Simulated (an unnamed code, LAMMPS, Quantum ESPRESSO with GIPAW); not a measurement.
# From 27Al NMR to local structure in Si5Al6H4O21

The model is a hydrous aluminosilicate glass of 36 atoms, Si5Al6H4O21, relaxed by DFT. Its 27Al parameters were calculated by GIPAW (PBE, shifts against aqueous Al3+), field gradients by PAW.

Simulated spectrum: 27Al fast MAS, 23.5 T (260.9 MHz), central transition to second order, lines broadened by 6 ppm; rigid lattice, with dipolar and J couplings and satellite transitions left out.

| δ (ppm) | intensity |
| --- | --- |
| 99.9 | 0.00 |
| 96.0 | 0.00 |
| 92.1 | 0.00 |
| 88.2 | 0.00 |
| 84.2 | 0.01 |
| 80.3 | 0.01 |
| 76.4 | 0.04 |
| 72.5 | 0.18 |
| 68.6 | 0.51 |
| 64.7 | 0.73 |
| 64.0 | 0.73 |
| 60.7 | 0.62 |
| 56.8 | 0.42 |
| 52.9 | 0.41 |
| 49.0 | 0.36 |
| 45.1 | 0.30 |
| 41.1 | 0.28 |
| 37.2 | 0.53 |
| 33.3 | 1.00 |
| 29.4 | 0.59 |
| 25.5 | 0.48 |
| 21.5 | 0.36 |
| 17.6 | 0.20 |
| 13.7 | 0.14 |
| 9.8 | 0.09 |
| 5.9 | 0.05 |
| 1.9 | 0.04 |
| -2.0 | 0.03 |
| -5.9 | 0.02 |
| -9.8 | 0.01 |
| -13.7 | 0.00 |
| -17.6 | 0.00 |
| -21.6 | 0.00 |
| -25.5 | 0.00 |
| -29.4 | 0.00 |
| -33.3 | 0.00 |
| -36.9 | 0.00 |

Well-separated maxima, weaker and overlapping ones left out (ppm: height): 64.0: 0.73, 33.3: 1.00.

```tsv
line	δ_iso (ppm)	span on the shift scale (ppm)	|C_Q| (MHz)	η_Q
1	77.2	93.0	13.99	0.14
2	71.8	123.9	15.14	0.67
3	69.1	26.1	7.65	0.28
4	63.9	126.3	17.46	0.76
5	37.0	97.5	10.52	0.91
6	34.8	82.8	3.67	0.66
```

Which structural unit stands behind each line?

In the model: Al[4]: lines 1, 2, 3, 4; Al[5]: lines 5, 6. The classes stand apart in shift or in quadrupolar coupling.

```tsv
atom	surroundings	further	mean bond (Å)	bridge angle (°)	δ_iso (ppm)
Al10	Al[4]	next 3 Al, 2 Si (an anion bridges three)	1.774	125	77.2
Al6	Al[4]	next 2 Al, 3 Si (an anion bridges three) (a shared edge)	1.765	138	71.8
Al11	Al[4]	next 3 Al, 2 Si (an anion bridges three) (a shared edge)	1.778	138	69.1
Al9	Al[4]	next 3 Al, 2 Si (an anion bridges three)	1.779	135	63.9
Al7	Al[5]	next 2 Al, 4 Si (an anion bridges three) (a shared edge)	1.867	132	37.0
Al8	Al[5]	next 3 Al, 3 Si (an anion bridges three) (a shared edge)	1.863	135	34.8
```

Higher coordination shields Al: the mean shift drops by 35 ppm for each further neighbour. The shares of structural units belong to this one small cell, cooled at 50 K/ps, and are not those of a real glass; strain and the lack of motion tend to raise C_Q of tetrahedral and modifier sites. The protons were placed by hand on the quenched network, so some sit on bridging oxygens, where a real glass might have hydrolysed the bridge. In tests on four oxide crystals this set-up gave field gradients 4 to 9 % above those of a second PAW code at oxygen, and 6 % below at Al in corundum. The k mesh (2×2×2, shifted) is coarse and was not converged for this cell. The reference line of 27Al has a scatter of 4.0 ppm.

Wall times in the study that this comes from, which may hold more runs than are used here (PBE, Al6Si5H4O21, 36 atoms, k-mesh 2×2×2), on shared hosts:

| program | run | cutoff | hardware | wall time |
| --- | --- | --- | --- | --- |
| unnamed code | SCF and fields at the nuclei | 420 eV | 8 threads of Arm Neoverse V1 | 7.3 s |

Each time is that of one step. Some steps read the files of earlier runs, which need not all be listed here.

[Logs are printed without paths, hosts, clocks, repeated set-up lines and the standing remarks that a program may print on its own settings, such as how far it seeks lower states.]

[Hosts, paths, dates, database ids (printed as entryN), source tags and the programs' standing remarks are cut or masked in the printed files.]

[Where a shifted k mesh is named, it is that of the shielding runs; field gradients and relaxations by the unnamed code can have run on the unshifted mesh.]

[This study's Quantum ESPRESSO runs used a patched development version (8.0dev).]
